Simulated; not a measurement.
## Electron–phonon scattering in Mo2C (Pbcn)

Wanted: the electron–phonon coupling λ, α²F(ω) and the phonon-limited resistivity of Mo2C (Pbcn), on meshes from cheap to dear.

Method: DFT PBEsol, scalar-relativistic, plane waves, PAW; PAW set soft_1.

This is a report of a sequence of runs, with most program output left out.

### Step 1. Set-up

Symmetry: Pbcn, No. 60, orthorhombic system. Conventional cell: a = 4.735 Å, b = 6.025 Å, c = 5.210 Å, α = 90.00°, β = 90.00°, γ = 90.00°. Nearest to Mo lie 3 C at 2.09 to 2.12 Å. Nearest to C lie 6 Mo at 2.09 to 2.12 Å. Farther neighbours are not listed.

### Step 2. Relaxation

The structure is brought to rest under this functional.

Contents of input.yaml:

```yaml
crystal:
  lattice:
    - [4.735, 0.0, 0.0]
    - [0.0, 6.025, 0.0]
    - [0.0, 0.0, 5.21]
  atoms:
    - { symbol: Mo, position: [0.245, 0.125, 0.083] }
    - { symbol: Mo, position: [0.255, 0.375, 0.583] }
    - { symbol: Mo, position: [0.745, 0.375, 0.917] }
    - { symbol: Mo, position: [0.755, 0.125, 0.417] }
    - { symbol: Mo, position: [0.755, 0.875, 0.917] }
    - { symbol: Mo, position: [0.745, 0.625, 0.417] }
    - { symbol: Mo, position: [0.255, 0.625, 0.083] }
    - { symbol: Mo, position: [0.245, 0.875, 0.583] }
    - { symbol: C, position: [0.0, 0.375, 0.25] }
    - { symbol: C, position: [0.5, 0.125, 0.75] }
    - { symbol: C, position: [0.0, 0.625, 0.75] }
    - { symbol: C, position: [0.5, 0.875, 0.25] }
kpoints:
  mp_grid: { grid: [6, 4, 6] }
hamiltonian:
  xc: pbesol
  pseudopotentials: { kind: paw, paw: { folder: soft_1 }, xc_functional: pbe }
scf:
  occupations: { method: gaussian, width: 0.1 }
output:
  forces: true
  stress: true
  eigenvalues: true
relax:
  adjacent_minimum: "off"
  f_tol: 0.005
  max_steps: 80
  cell: { stress_tol: 0.05 }
```

Command:

```console
dft run input.yaml --threads 16 --pin off --max-ram 92160MiB --backend cuda --events-out ev --progress --plain --runs-dir out --max-vram 78GiB
```

The job ended after 6.8 s (1 × NVIDIA GB200 with 16 threads of Arm Neoverse V2, shared host; peak memory 1.1 GiB; 18 s of CPU time).

The steps of the relaxation:

| step | energy less that of the first step (eV) | largest force component (eV/Å) | pressure (GPa) | volume (Å³) |
| --- | --- | --- | --- | --- |
| 1 | 0.0000 | 0.4382 | -4.81 | 148.63 |
| 2 | -0.0641 | 0.2354 | 2.99 | 145.05 |
| 3 | -0.0864 | 0.1767 | 0.26 | 146.24 |
| 4 | -0.0895 | 0.0506 | -0.19 | 146.50 |
| 5 | -0.0927 | 0.0047 | 0.00 | 146.38 |
| 6 | -0.0928 | 0.0028 | -0.01 | 146.40 |
| 7 | -0.0914 | 0.0028 | -0.02 | 146.40 |

The log counts 1 steps on a newly chosen plane-wave basis, not all of them marked here; energy and pressure can jump at such steps.

Forces are held to the 8 operations that the run works with; a distortion that breaks them can't arise in this run.

| conventional cell, symmetrised | before | after | change |
| --- | --- | --- | --- |
| a (Å) | 4.735 | 4.713 | -0.5 % |
| b (Å) | 6.025 | 5.999 | -0.4 % |
| c (Å) | 5.210 | 5.178 | -0.6 % |
| volume (Å³/atom) | 12.39 | 12.20 | -1.5 % |

The atoms that moved most (Å, as changes of fractional coordinates times the final cell):

| atom | dx | dy | dz | length |
| --- | --- | --- | --- | --- |
| Mo8 | 0.005 | 0.014 | -0.018 | 0.023 |
| Mo5 | -0.005 | 0.014 | 0.018 | 0.023 |
| Mo4 | -0.005 | -0.014 | 0.018 | 0.023 |
| Mo6 | 0.005 | -0.014 | 0.018 | 0.023 |
| Mo1 | 0.005 | -0.014 | -0.018 | 0.023 |
| Mo7 | -0.005 | -0.014 | -0.018 | 0.023 |
| Mo2 | -0.005 | 0.014 | -0.018 | 0.023 |
| Mo3 | 0.005 | 0.014 | 0.018 | 0.023 |

Numbers from this step:

```
pressure          : -0.01867 GPa
volume per atom   : 12.20 Å³/atom
metallic on mesh  : yes
gap on the k-mesh : 0 eV
```

The largest force is now 0.0028 eV/Å and the largest stress component 0.049 GPa.

### Step 3. Tight relaxation

Residual forces and stress shift phonon frequencies, so the cell is relaxed again, with tight thresholds and the mesh and smearing of this input.

Contents of input.yaml:

```yaml
crystal:
  lattice:
    - [4.7129341844, 0.0, 0.0]
    - [0.0, 5.9991750298, 0.0]
    - [0.0, 0.0, 5.1777824646]
  atoms:
    - { symbol: Mo, position: [0.2459756941, 0.1226889172, 0.0795543012] }
    - { symbol: Mo, position: [0.2540243059, 0.3773110828, 0.5795543012] }
    - { symbol: Mo, position: [0.7459756941, 0.3773110828, 0.9204456988] }
    - { symbol: Mo, position: [0.7540243059, 0.1226889172, 0.4204456988] }
    - { symbol: Mo, position: [0.7540243059, 0.8773110828, 0.9204456988] }
    - { symbol: Mo, position: [0.7459756941, 0.6226889172, 0.4204456988] }
    - { symbol: Mo, position: [0.2540243059, 0.6226889172, 0.0795543012] }
    - { symbol: Mo, position: [0.2459756941, 0.8773110828, 0.5795543012] }
    - { symbol: C, position: [0.0, 0.3772764215, 0.25] }
    - { symbol: C, position: [0.5, 0.1227235785, 0.75] }
    - { symbol: C, position: [0.0, 0.6227235785, 0.75] }
    - { symbol: C, position: [0.5, 0.8772764215, 0.25] }
kpoints:
  mp_grid: { grid: [6, 5, 6] }
hamiltonian:
  xc: pbesol
  pseudopotentials: { kind: paw, paw: { folder: soft_1 }, xc_functional: pbe }
scf:
  occupations: { method: methfessel_paxton, width: 0.2 }
output:
  forces: true
  stress: true
  eigenvalues: true
relax:
  adjacent_minimum: "off"
  f_tol: 0.001
  max_steps: 60
  cell: { stress_tol: 0.01 }
```

It took 5.7 s on 1 × NVIDIA GB200 with 16 threads; peak memory 1.2 GiB; 15 s of CPU time.

Little changed from the start: no atom moved by 0.005 Å and no cell edge by 0.1 %.

Numbers from this step:

| Item | Value |
| --- | --- |
| pressure | -5.69e-4 GPa |
| volume per atom | 12.19 Å³/atom |

The largest force is now 2.2e-4 eV/Å and the largest stress component 6.5e-4 GPa, small enough for phonons.

### Step 4. Lattice stability: q 2×1×2, k 4×3×4

Before any scattering is computed, the phonons show whether the structure is a minimum.

Contents of input.yaml:

```yaml
crystal:
  lattice:
    - [4.7141610573, 0.0, 0.0]
    - [0.0, 5.9980010731, 0.0]
    - [0.0, 0.0, 5.17549571]
  atoms:
    - { symbol: Mo, position: [0.2457411574, 0.1224015411, 0.0796732687] }
    - { symbol: Mo, position: [0.2542588426, 0.3775984589, 0.5796732687] }
    - { symbol: Mo, position: [0.7457411574, 0.3775984589, 0.9203267313] }
    - { symbol: Mo, position: [0.7542588426, 0.1224015411, 0.4203267313] }
    - { symbol: Mo, position: [0.7542588426, 0.8775984589, 0.9203267313] }
    - { symbol: Mo, position: [0.7457411574, 0.6224015411, 0.4203267313] }
    - { symbol: Mo, position: [0.2542588426, 0.6224015411, 0.0796732687] }
    - { symbol: Mo, position: [0.2457411574, 0.8775984589, 0.5796732687] }
    - { symbol: C, position: [0.0, 0.377257054, 0.25] }
    - { symbol: C, position: [0.5, 0.122742946, 0.75] }
    - { symbol: C, position: [0.0, 0.622742946, 0.75] }
    - { symbol: C, position: [0.5, 0.877257054, 0.25] }
kpoints:
  mp_grid: { grid: [4, 3, 4] }
hamiltonian:
  xc: pbesol
  pseudopotentials: { kind: paw, paw: { folder: soft_1 }, xc_functional: pbe }
scf:
  occupations: { method: methfessel_paxton, width: 0.2 }
output:
  eigenvalues: true
phonons:
  method: dfpt
  qmesh: [2, 1, 2]
  temperatures: { t_max: 1000, t_step: 50 }
  qpath:
    path:
      - [[0.0, 0.0, 0.0], [0.5, 0.0, 0.0], [0.5, 0.5, 0.0], [0.0, 0.5, 0.0], [0.0, 0.0, 0.0], [0.0, 0.0, 0.5], [0.5, 0.0, 0.5], [0.5, 0.5, 0.5], [0.0, 0.5, 0.5], [0.0, 0.0, 0.5]]
      - [[0.5, 0.0, 0.0], [0.5, 0.0, 0.5]]
    npoints: 6
```

Run time: 6.3 s. Hardware: 1 × NVIDIA GB200 with 16 threads; peak memory 2.3 GiB; 30 s of CPU time.

This step gave:

```
zero point energy                                                              : 0.7653 eV/cell
share of imaginary modes in the plain interpolation between solved wavevectors : 0
highest frequency, solved or plainly interpolated                              : 721.1 cm⁻¹
Debye temperature (second moment)                                              : 765 K
```

Solved on the 2×1×2 mesh alone; all other wavevectors are interpolated, and an axis with one point has no dispersion of its own. The phonon branches at the labelled points (cm⁻¹):

| point | branch 1 | branch 2 | branch 3 | branch 4 | branch 33 | branch 34 | branch 35 | branch 36 |
| --- | --- | --- | --- | --- | --- | --- | --- | --- |
| Γ | 0 | 0 | 0 | 134 | 681 | 692 | 697 | 721 |
| halfway | 63 | 64 | 108 | 126 | 681 | 682 | 695 | 714 |
| X | 101 | 101 | 109 | 109 | 688 | 688 | 697 | 697 |
| halfway | 102 | 102 | 114 | 114 | 686 | 686 | 697 | 697 |
| S | 107 | 107 | 115 | 115 | 683 | 683 | 696 | 696 |
| halfway | 107 | 107 | 112 | 112 | 679 | 679 | 701 | 701 |
| Y | 102 | 102 | 116 | 116 | 687 | 687 | 704 | 704 |
| halfway | 55 | 62 | 85 | 137 | 678 | 691 | 697 | 716 |
| Γ | 0 | 0 | 0 | 134 | 681 | 692 | 697 | 721 |
| halfway | 65 | 65 | 118 | 146 | 676 | 699 | 701 | 706 |
| Z | 115 | 115 | 117 | 117 | 683 | 683 | 704 | 704 |
| halfway | 111 | 111 | 129 | 129 | 683 | 683 | 701 | 701 |
| U | 130 | 130 | 130 | 130 | 692 | 692 | 692 | 692 |
| halfway | 130 | 130 | 130 | 130 | 692 | 692 | 692 | 692 |
| R | 130 | 130 | 130 | 130 | 692 | 692 | 692 | 692 |
| halfway | 124 | 124 | 134 | 134 | 688 | 688 | 692 | 692 |
| T | 129 | 129 | 129 | 129 | 689 | 689 | 689 | 689 |
| halfway | 121 | 121 | 124 | 124 | 684 | 684 | 699 | 699 |
| Z | 115 | 115 | 117 | 117 | 683 | 683 | 704 | 704 |
| jump to X | 101 | 101 | 109 | 109 | 688 | 688 | 697 | 697 |
| halfway | 118 | 118 | 128 | 128 | 688 | 688 | 695 | 695 |
| U | 130 | 130 | 130 | 130 | 692 | 692 | 692 | 692 |

Among the solved wavevectors the lowest mode, translations apart, is 101 cm⁻¹, so these are real on this k mesh.

### Step 5. Coupling and resistivity: q 2×1×2, k 6×4×4, scattering 8×8×8

Phonons, couplings and the Boltzmann equation in one run.

input.yaml: that of step 4 with these lines changed.

```diff
@@ -19,3 +19,3 @@
 kpoints:
-  mp_grid: { grid: [4, 3, 4] }
+  mp_grid: { grid: [6, 4, 4] }
 hamiltonian:
@@ -36 +36,5 @@
     npoints: 6
+  electrical_resistivity:
+    mesh: [8, 8, 8]
+    temperatures: [20.0, 50.0, 80.0, 100.0, 150.0, 200.0, 273.0, 300.0, 400.0, 500.0, 600.0, 800.0]
+  superconductivity: { mesh: [8, 8, 8] }
```

It took 2.2 min on 1 × NVIDIA GB200 with 16 threads; peak memory 5 GiB; 24 min of CPU time.

Numbers from this step:

```yaml
zero_point_energy: 0.7644 eV/cell
highest_frequency_solved_or_plainly_interpolated: 713.2 cm⁻¹
resistivity_at_300_k: 31.14 μΩ cm, mean of the axes
coupling_constant_lambda: 0.6155
density_of_states_at_the_fermi_level: 3.166 states/eV a spin and cell
log_mean_phonon_energy_omega_log: 23.51 meV
transport_coupling_constant_lambda_tr: 0.6144, 0.6149, 0.6194 (xx, yy, zz)
drude_plasma_energy: 4.858, 4.075, 5.002 eV (xx, yy, zz)
resistivity_times_mean_free_path: 9.753, 14.29, 8.732 × 10⁻¹⁶ Ω m² (xx, yy, zz)
second_moment_phonon_energy_omega: 33.93 meV
```

The Eliashberg function α²F has structure finer than the step of the table below, so its rows give means over 2 meV, whole bins alone (the curve runs from 0.345 to 88.1 meV). Peaks (meV: height): α²F 17.6: 0.676, 21.8: 0.522, 23.1: 0.660, 34.2: 0.139, 77.7: 0.771, 83.2: 0.351, 86.0: 0.342; α²F tr 17.6: 0.637, 21.8: 0.543, 23.1: 0.638, 26.6: 0.345, 77.7: 0.773, 83.2: 0.353, 86.0: 0.346.

Table of Eliashberg function α²F by phonon energy; means over each step:

| phonon energy (meV) | α²F | α²F tr |
| --- | --- | --- |
| 2 | 1.5e-5 | 1.5e-5 |
| 4 | 5.8e-4 | 3.9e-4 |
| 6 | 0.00270 | 0.00205 |
| 8 | 0.00679 | 0.00593 |
| 10 | 0.0154 | 0.0148 |
| 12 | 0.0375 | 0.0383 |
| 14 | 0.101 | 0.106 |
| 16 | 0.294 | 0.296 |
| 18 | 0.490 | 0.468 |
| 20 | 0.278 | 0.284 |
| 22 | 0.448 | 0.452 |
| 24 | 0.450 | 0.447 |
| 26 | 0.293 | 0.297 |
| 28 | 0.125 | 0.123 |
| 30 | 0.0574 | 0.0576 |
| 32 | 0.0727 | 0.0759 |
| 34 | 0.109 | 0.117 |
| 36 | 0.0436 | 0.0471 |
| 38 | 0.0158 | 0.0154 |
| 40 | 0.00122 | 8.5e-4 |
| 42 | 0 | 0 |
| 44 | 0 | 0 |
| 46 | 0 | 0 |
| 48 | 0 | 0 |
| 50 | 0 | 0 |
| 52 | 0 | 0 |
| 54 | 0 | 0 |
| 56 | 0 | 0 |
| 58 | 0 | 0 |
| 60 | 0 | 0 |
| 62 | 0 | 0 |
| 64 | 0 | 0 |
| 66 | 0 | 0 |
| 68 | 0 | 0 |
| 70 | 0 | 0 |
| 72 | 0 | 0 |
| 74 | 0 | 0 |
| 76 | 0.0710 | 0.0762 |
| 78 | 0.424 | 0.424 |
| 80 | 0.107 | 0.109 |
| 82 | 0.266 | 0.270 |
| 84 | 0.246 | 0.254 |
| 86 | 0.244 | 0.251 |

By its own test the run is not converged in the mesh. λ = 0.616 and 31.1 μΩ cm at 300 K. The run's own test puts 18 % between its two finest meshes on the component of the resistivity at 300 K that moves most, so it is not converged. By the run's own test λ moves by 21 % between its two finest scattering meshes.

### Step 6. Coupling and resistivity: q 2×2×2, k 6×4×6, scattering 8×8×8

The next rung changes the q mesh, which sets the reach of the force constants and couplings; the k mesh of the density and its response; the phonon self-energy between the q points, now taken in.

input.yaml: that of step 5 with these lines changed.

```diff
@@ -19,3 +19,3 @@
 kpoints:
-  mp_grid: { grid: [6, 4, 4] }
+  mp_grid: { grid: [6, 4, 6] }
 hamiltonian:
@@ -29,3 +29,3 @@
   method: dfpt
-  qmesh: [2, 1, 2]
+  qmesh: [2, 2, 2]
   temperatures: { t_max: 1000, t_step: 50 }
```

Elapsed: 3.9 min, on 1 × NVIDIA GB200 with 16 threads; peak memory 6.4 GiB.

Numbers from this step:

| Quantity | Value |
| --- | --- |
| zero point energy | 0.7675 eV/cell |
| highest frequency, solved or plainly interpolated | 716.4 cm⁻¹ |
| Debye temperature (second moment) | 766 K |
| resistivity at 300 K | 29.91 μΩ cm, mean of the axes |
| coupling constant λ | 0.5925 |
| log mean phonon energy ħω_log | 24.27 meV |
| transport coupling constant λ_tr | 0.5946, 0.5907, 0.5991 (xx, yy, zz) |
| Drude plasma energy | 4.856, 4.073, 4.997 eV (xx, yy, zz) |
| resistivity times mean free path | 9.757, 14.29, 8.744 × 10⁻¹⁶ Ω m² (xx, yy, zz) |
| second-moment phonon energy ħω₂ | 34.55 meV |

Some points of the scattering mesh along the symmetry lines, up to three branches each (those of largest λ), at most 39 rows; the frequencies are those of the scattering step, which can differ from the solved and plainly interpolated ones; single rows converge slowly. Mode couplings:

| q1 | q2 | q3 | branch | ħω (meV) | λ_q | half width (meV) |
| --- | --- | --- | --- | --- | --- | --- |
| 0.5 | 0.5 | 0 | 1 | 15.34 | 0.0462 | 0.108 |
| 0.5 | 0.5 | 0 | 2 | 15.34 | 0.0462 | 0.108 |
| 0.5 | 0.5 | 0 | 7 | 18.86 | 0.0359 | 0.127 |
| 0.5 | 0.125 | 0.5 | 1 | 16.42 | 0.0422 | 0.113 |
| 0.5 | 0.125 | 0.5 | 2 | 16.42 | 0.0422 | 0.113 |
| 0.5 | 0.125 | 0.5 | 3 | 16.42 | 0.0422 | 0.113 |
| 0 | 0.375 | 0.5 | 7 | 19.65 | 0.025 | 0.0962 |
| 0 | 0.375 | 0.5 | 9 | 22.29 | 0.0319 | 0.157 |
| 0 | 0.375 | 0.5 | 10 | 22.29 | 0.0319 | 0.157 |
| 0.5 | 0 | 0.5 | 1 | 16.4 | 0.0455 | 0.122 |
| 0.5 | 0 | 0.5 | 2 | 16.4 | 0.0455 | 0.122 |
| 0.5 | 0 | 0.5 | 3 | 16.4 | 0.0455 | 0.122 |

By its own test the run is not converged in the mesh. λ = 0.593 and 29.9 μΩ cm at 300 K, against 0.616 and 31.1 in the run with q 2×1×2, k 6×4×4, scattering 8×8×8 (-3.7 % and -3.9 %). The run's own test puts 18 % between its two finest meshes on the component of the resistivity at 300 K that moves most, more than that change; on the next coarser mesh the mean ρ changes by -4.7 % between the two runs, against -3.9 % on the finest. By the run's own test λ moves by 21 % between its two finest scattering meshes.

(Continued in part 2 of 2.)

[Logs are printed without paths, hosts, clocks, repeated set-up lines and the standing remarks that a program may print on its own settings, such as how far it seeks lower states.]

[Hosts, paths, dates, database ids (printed as entryN), source tags and the programs' standing remarks are cut or masked in the printed files.]
